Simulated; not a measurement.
# Changing one interface of NiSi2/Si/NiSi2, part 3 of 3

The clean NiSi2/Si/NiSi2 junction against two with a changed interface. Both electrodes are NiSi2 fluorite(111) turned by 180 degrees (type B); the barrier is Si diamond(111) (whole bilayers). In the first transport cell, after relaxation, the nearest pair of electrode and barrier is Si–Si at 2.37 Å, along the normal, at the lower face and Si–Si at 2.37 Å, along the normal, at the upper one. Added layers are forced onto the same net, whatever their own spacing. All share a net of side 3.854 Å, which strains the lower electrode by +0.4 % and the barrier by -0.4 %, against typed lattice constants near PBE's. The first steps treat the bulk electrodes alone.

PBE DFT, plane waves, PAW files (the session's first sound run).

So far, transmission at the Fermi level (a spin, zone mean): step 4 (the open system: T(E), inserted clean, atomic planes in the barrier 6) 0.106; step 5 (conductance, inserted clean, atomic planes in the barrier 6) 0.0975; step 7 (the open system: T(E), inserted 1 monolayer of La at the left face, gap between …) 0.0882.

**8. Conductance on a fine mesh, inserted 1 monolayer of La at the left face, gap between the electrodes 14.87 Å**

The conductance of the changed junction, on the mesh and energies of the first conductance run.

The input, input.yaml:

```yaml
crystal:
  lattice:
    - [3.854, 0.0, 0.0]
    - [-1.927, 3.3376619062, 0.0]
    - [0.0, 0.0, 79.4826414886]
  atoms:
    - { symbol: Si, position: [0.0, 0.0, 0.0880695441] }
    - { symbol: Si, position: [0.33333333, 0.66666667, 0.1077709297] }
    - { symbol: Ni, position: [0.0, 0.0, 0.1177646153] }
    - { symbol: Si, position: [0.66666667, 0.33333333, 0.1277583009] }
    - { symbol: Si, position: [0.0, 0.0, 0.1474596865] }
    - { symbol: Ni, position: [0.66666667, 0.33333333, 0.1574533721] }
    - { symbol: Si, position: [0.33333333, 0.66666667, 0.1674470577] }
    - { symbol: Si, position: [0.66666667, 0.33333333, 0.1871484432] }
[... 45 atom lines left out ...]
    - { symbol: Si, position: [0.33333333, 0.66666667, 0.8722416991] }
    - { symbol: Ni, position: [0.0, 0.0, 0.8822353847] }
    - { symbol: Si, position: [0.66666667, 0.33333333, 0.8922290703] }
    - { symbol: Si, position: [0.0, 0.0, 0.9119304559] }
kpoints:
  mp_grid: { grid: [8, 8, 1] }
scf:
  occupations: { method: fermi_dirac, width: 0.1 }
  max_iter: 150
hamiltonian:
  xc: pbe
output:
  transmission:
    kmesh: [24, 24]
    e_range: [-0.26, 0.27]
    de: 0.0375
    leads: [[10, 13], [43, 46]]
```

The run is started by

```sh
> dft run input.yaml --threads 8 --pin off --max-ram 24576MiB --backend cpu --events-out ev --progress --plain --runs-dir out
```

The job ended after 4.6 min (8 threads of Arm Neoverse V2, shared host; peak memory 9.9 GiB).

Numbers from this step:

| Item | Value |
| --- | --- |
| transmission at the Fermi level (a spin, zone mean) | 0.08410 |
| channels of the lower lead | 1.040 |
| channels of the upper lead | 1.019 |
| junction conductance | 4.36e13 S/m² |
| error estimates by source, in the log's order | 1.3, 11.7, 11.2, 25.8, 5 % |
| resistance-area product beyond the leads | 0.02135 Ω um² |

One spin. The transmission, zone mean by energy, zero at the Fermi level:

```
energy (eV)  transmission, zone mean
     -0.260                    0.133
     -0.223                    0.117
     -0.185                    0.125
     -0.147                    0.133
     -0.110                   0.0989
     -0.072                   0.0766
     -0.035                   0.0751
      0.003                   0.0841
      0.040                   0.0558
      0.077                   0.0559
      0.115                   0.0575
      0.152                   0.0400
      0.190                   0.0354
      0.228                   0.0440
      0.265                   0.0382
```

One spin. Table of open channels, zone mean by energy, zero at the Fermi level:

```
energy (eV)  lower lead  upper lead
     -0.260       0.842       0.842
     -0.223       0.873       0.873
     -0.185       0.915       0.894
     -0.147       0.967       0.936
     -0.110        1.01       0.988
     -0.072        1.01        1.01
     -0.035        1.03        1.03
      0.003        1.04        1.02
      0.040        1.06        1.06
      0.077        1.08        1.08
      0.115        1.13        1.13
      0.152        1.12        1.14
      0.190        1.16        1.16
      0.228        1.24        1.24
      0.265        1.28        1.28
```

Transmission over k1 and k2. At 0.0025 eV from the Fermi level; zeros and values more than six decades under the largest are shown at that floor.

log10 of the mean of each cell; the least values stand at a floor. Values, 12 rows by 16 columns:
```
-3.2 -3.0 -2.8 -2.8 -6.0 -6.0 -2.7 -2.8 -3.1 -3.3 -3.7 -4.6 -6.0 -6.0 -4.1 -3.6
-3.2 -2.8 -2.7 -1.4 -1.0 -2.7 -1.0 -1.4 -2.5 -2.9 -3.3 -4.9 -6.0 -6.0 -6.0 -4.6
-6.0 -2.9 -0.9 -1.3 -1.0 -0.9 -1.2 -0.9 -1.2 -1.2 -1.1 -6.0 -6.0 -6.0 -6.0 -6.0
-6.0 -6.0 -2.7 -1.5 -0.6 -0.4 -0.1 -0.3 -0.5 -0.7 -2.2 -4.5 -6.0 -6.0 -4.5 -4.5
-3.1 -2.7 -0.9 -1.4 -0.4 -0.2 -0.7 -0.7 -0.8 -0.2 -0.4 -1.1 -1.0 -1.9 -3.1 -3.4
-3.4 -2.9 -2.0 -1.3 -0.8 -0.4 -0.8 -0.7 -0.7 -0.7 -0.5 -0.6 -1.1 -1.9 -2.8 -3.2
-3.4 -3.2 -2.9 -1.4 -1.1 -0.6 -0.2 -0.5 -0.7 -0.9 -0.4 -0.2 -0.8 -1.2 -1.6 -2.9
-3.6 -3.7 -3.4 -2.8 -1.1 -2.3 -0.7 -0.4 -0.5 -0.3 -0.5 -0.2 -1.0 -2.2 -1.1 -3.0
-6.0 -6.0 -6.0 -6.0 -6.0 -6.0 -1.0 -1.0 -0.7 -0.3 -0.4 -0.7 -1.0 -1.3 -1.1 -6.0
-6.0 -6.0 -6.0 -6.0 -6.0 -6.0 -1.9 -1.5 -1.5 -1.2 -2.1 -1.5 -1.2 -1.5 -1.6 -2.9
-3.3 -4.1 -6.0 -6.0 -6.0 -4.3 -3.2 -2.9 -2.8 -1.6 -1.1 -6.0 -1.0 -1.9 -2.7 -2.9
-3.5 -3.4 -3.6 -6.0 -6.0 -4.6 -3.3 -3.4 -3.3 -3.0 -3.3 -6.0 -6.0 -3.6 -3.0 -3.2
```
Columns: k1 (b1) from -0.5 to 0.458; rows upwards: k2 (b2) from -0.5 to 0.458.

G = 4.4e13 S/m² (1/G = 0.0230 Ω µm²), 0.82 times the clean junction, a change inside the error estimates. The largest error estimate is 26 %, from the leads' potential steps. In the worse lead the potential repeats within 13 meV, which the program lets pass, though it still puts 26 % of error on the junction's conductance through them.

**9. Relaxation, 15 atoms, inserted 1 monolayer of Ta at the left face**

This step: PBE DFT, plane waves, PAW files.

System of this step: NiSi2/1 monolayer of Ta/Si/NiSi2. The cell holds 15 atoms: 12 Si, 2 Ni and 1 Ta. Its edges and angles: a = 3.854 Å, b = 3.854 Å, c = 36.304 Å, α = 90.0°, β = 90.0°, γ = 120.0°. Vacuum lies along c.

The input, input.yaml:

```yaml
crystal:
  lattice:
    - [3.854, 0.0, 0.0]
    - [-1.927, 3.3376619062, 0.0]
    - [0.0, 0.0, 36.3039332232]
  atoms:
    - { symbol: Si, position: [0.66666667, 0.33333333, 0.220361798] }
    - { symbol: Si, position: [0.0, 0.0, 0.2634256699] }
    - { symbol: Ni, position: [0.66666667, 0.33333333, 0.2849576058] }
    - { symbol: Si, position: [0.33333333, 0.66666667, 0.3064895418] }
    - { symbol: Ta, position: [0.66666667, 0.33333333, 0.3559828356] }
    - { symbol: Si, position: [0.66666667, 0.33333333, 0.4347621783] }
    - { symbol: Si, position: [0.0, 0.0, 0.4565644694] }
    - { symbol: Si, position: [0.0, 0.0, 0.5219713426] }
    - { symbol: Si, position: [0.33333333, 0.66666667, 0.5437736337] }
    - { symbol: Si, position: [0.33333333, 0.66666667, 0.6091805069] }
    - { symbol: Si, position: [0.66666667, 0.33333333, 0.630982798] }
    - { symbol: Si, position: [0.66666667, 0.33333333, 0.6935104582] }
    - { symbol: Ni, position: [0.33333333, 0.66666667, 0.7150423942] }
    - { symbol: Si, position: [0.0, 0.0, 0.7365743301] }
    - { symbol: Si, position: [0.33333333, 0.66666667, 0.779638202] }
kpoints:
  mp_grid: { grid: [8, 8, 1] }
scf:
  occupations: { method: fermi_dirac, width: 0.1 }
  max_iter: 150
hamiltonian:
  xc: pbe
efield:
  axis: 3
  dipole_correction: true
relax:
  f_tol: 0.04
  max_steps: 60
output:
  forces: true
```

The job ended after 19 s (8 threads; peak memory 1.5 GiB).

Relaxation path:

```
step  energy less that of the first step (eV)  largest force component (eV/Å)
   1                                   0.0000                          2.0918
   2                                  -0.4789                          1.2189
   3                                  -0.6974                          0.3768
   4                                  -0.7381                          0.3060
   5                                  -0.7413                          0.1686
   6                                  -0.7435                          0.0220
   7                                  -0.7435                          0.0222
```

Forces are held to the 6 operations that the run works with; a distortion that breaks them can't arise in this run.

The atoms that moved most (Å):

```
atom     dx     dy      dz  length
 Si4  0.000  0.000   0.467   0.467
 Si2  0.000  0.000  -0.255   0.255
 Si6  0.000  0.000  -0.150   0.150
 Ni3  0.000  0.000   0.130   0.130
 Si1  0.000  0.000   0.130   0.130
 Si7  0.000  0.000  -0.118   0.118
 Si8  0.000  0.000  -0.116   0.116
Si11  0.000  0.000  -0.114   0.114
```

The relaxed structure:

```cif
data_structure
_symmetry_space_group_name_H-M 'P 1'
_symmetry_Int_Tables_number 1
_cell_length_a 3.8540
_cell_length_b 3.8540
_cell_length_c 36.3039
_cell_angle_alpha 90.000
_cell_angle_beta 90.000
_cell_angle_gamma 120.000
_cell_volume 466.99
loop_
_atom_site_label
_atom_site_type_symbol
_atom_site_fract_x
_atom_site_fract_y
_atom_site_fract_z
_atom_site_occupancy
Si1 Si 0.66667 0.33333 0.22394 1
Si2 Si 0.00000 0.00000 0.25640 1
Ni3 Ni 0.66667 0.33333 0.28854 1
Si4 Si 0.33333 0.66667 0.31935 1
Ta5 Ta 0.66667 0.33333 0.35787 1
Si6 Si 0.66667 0.33333 0.43064 1
Si7 Si 0.00000 0.00000 0.45332 1
Si8 Si 0.00000 0.00000 0.51878 1
Si9 Si 0.33333 0.66667 0.54070 1
Si10 Si 0.33333 0.66667 0.60606 1
Si11 Si 0.66667 0.33333 0.62785 1
Si12 Si 0.66667 0.33333 0.69321 1
Ni13 Ni 0.33333 0.66667 0.71757 1
Si14 Si 0.00000 0.00000 0.73814 1
Si15 Si 0.33333 0.66667 0.78085 1
```

The largest force component on a free atom ends at 0.022 eV/Å. The work functions of the outer faces are 5.16 and 5.36 eV.

**10. T(E) of the junction, inserted 1 monolayer of Ta at the left face, gap between the electrodes 13.57 Å**

This step: PBE DFT, plane waves, PAW files; ballistic transmission by layer matching between semi-infinite leads.

System of this step: NiSi2/1 monolayer of Ta/Si/NiSi2. The cell holds 57 atoms: 40 Si, 16 Ni and 1 Ta. Cell: a = 3.854 Å, b = 3.854 Å, c = 78.460 Å, α = 90.0°, β = 90.0°, γ = 120.0°. Regions: left electrode, 25 atoms (17 Si and 8 Ni); barrier, 7 atoms (1 Ta and 6 Si); right electrode, 25 atoms (17 Si and 8 Ni). Vacuum lies along c.

The input, input.yaml:

```yaml
crystal:
  lattice:
    - [3.854, 0.0, 0.0]
    - [-1.927, 3.3376619062, 0.0]
    - [0.0, 0.0, 78.459808807]
  atoms:
    - { symbol: Si, position: [0.0, 0.0, 0.089217653] }
    - { symbol: Si, position: [0.33333333, 0.66666667, 0.1091758736] }
    - { symbol: Ni, position: [0.0, 0.0, 0.1192998408] }
    - { symbol: Si, position: [0.66666667, 0.33333333, 0.1294238079] }
    - { symbol: Si, position: [0.0, 0.0, 0.1493820285] }
    - { symbol: Ni, position: [0.66666667, 0.33333333, 0.1595059957] }
    - { symbol: Si, position: [0.33333333, 0.66666667, 0.1696299628] }
    - { symbol: Si, position: [0.66666667, 0.33333333, 0.1895881834] }
[... 45 atom lines left out ...]
    - { symbol: Si, position: [0.33333333, 0.66666667, 0.8705761921] }
    - { symbol: Ni, position: [0.0, 0.0, 0.8807001592] }
    - { symbol: Si, position: [0.66666667, 0.33333333, 0.8908241264] }
    - { symbol: Si, position: [0.0, 0.0, 0.910782347] }
kpoints:
  mp_grid: { grid: [8, 8, 1] }
scf:
  occupations: { method: fermi_dirac, width: 0.1 }
  max_iter: 150
hamiltonian:
  xc: pbe
output:
  transmission:
    kmesh: [12, 12]
    e_range: [-2.5, 2.5]
    de: 0.1
    leads: [[10, 13], [43, 46]]
  dos: { projected: true, e_range: [-6, 5], de: 0.05 }
  write_potential: true
  write_density: true
  volumetric_format: npy
```

The job ended after 3.9 min (8 threads; peak memory 10 GiB; 28 min of CPU time).

At the Fermi level the transmission is 0.032, as a zone mean for one spin on this coarse mesh. In the worse lead the potential repeats within 10 meV, which the program lets pass.

**11. Conductance on a fine mesh, inserted 1 monolayer of Ta at the left face, gap between the electrodes 13.57 Å**

Changes to input.yaml since step 10:

```diff
@@ -72,9 +72,5 @@
   transmission:
-    kmesh: [12, 12]
-    e_range: [-2.5, 2.5]
-    de: 0.1
+    kmesh: [24, 24]
+    e_range: [-0.26, 0.27]
+    de: 0.0375
     leads: [[10, 13], [43, 46]]
-  dos: { projected: true, e_range: [-6, 5], de: 0.05 }
-  write_potential: true
-  write_density: true
-  volumetric_format: npy
```

Wall time 4.7 min (8 threads); peak memory 9.8 GiB.

One spin. Transmission, zone mean against energy, zero at the Fermi level:

```
energy (eV)  transmission, zone mean
     -0.260                   0.0293
     -0.223                   0.0211
     -0.185                   0.0274
     -0.147                   0.0420
     -0.110                   0.0266
     -0.072                   0.0390
     -0.035                   0.0275
      0.003                   0.0354
      0.040                   0.0226
      0.077                   0.0327
      0.115                   0.0614
      0.152                   0.0659
      0.190                   0.0615
      0.228                   0.0474
      0.265                   0.0463
```

G = 1.8e13 S/m² (1/G = 0.0568 Ω µm²), 0.33 times the clean junction. The largest error estimate is 30 %, from the leads' potential steps. In the worse lead the potential repeats within 10 meV, which the program lets pass, though it still puts 30 % of error on the junction's conductance through them.

**12. The runs side by side**

This step: Conductance with and without an inserted layer.

No new run: the results side by side.

Ladder, by row:

```
                             level        run  G (S/m²)  resistance beyond half of each lead's own (Ω µm²)  core seconds
                             clean  converged   5.33e13                                            0.01714          1308
1 monolayer of La at the left face  converged   4.36e13                                            0.02135          1860
1 monolayer of Ta at the left face  converged   1.76e13                                            0.05516          1888
```

**13. Summary of results**

| Item | Value |
| --- | --- |
| conductance, clean | 5.3e13 S/m² |
| conductance, 1 monolayer of La at the left face | 4.4e13 S/m² |
| conductance, 1 monolayer of Ta at the left face | 1.8e13 S/m² |

In words: With 1 monolayer of La at the left face the conductance is 0.82 times that of the clean junction, a change inside the error estimates. With 1 monolayer of Ta at the left face the conductance is 0.33 times that of the clean junction. The program's largest error estimate on these conductances is 30 %, from the leads' potential steps, in the run that gave 1.8e13 S/m². No spin-orbit coupling, phonons, disorder or image charges enter; the interfaces are ordered, one cell wide and lattice-matched by strain. Semilocal gaps are too small, which can bring a band edge of the barrier nearer to the Fermi level than it is.

[Logs are printed without paths, hosts, clocks, repeated set-up lines and the standing remarks that a program may print on its own settings, such as how far it seeks lower states.]

[Hosts, paths, dates, database ids (printed as entryN), source tags and the programs' standing remarks are cut or masked in the printed files.]
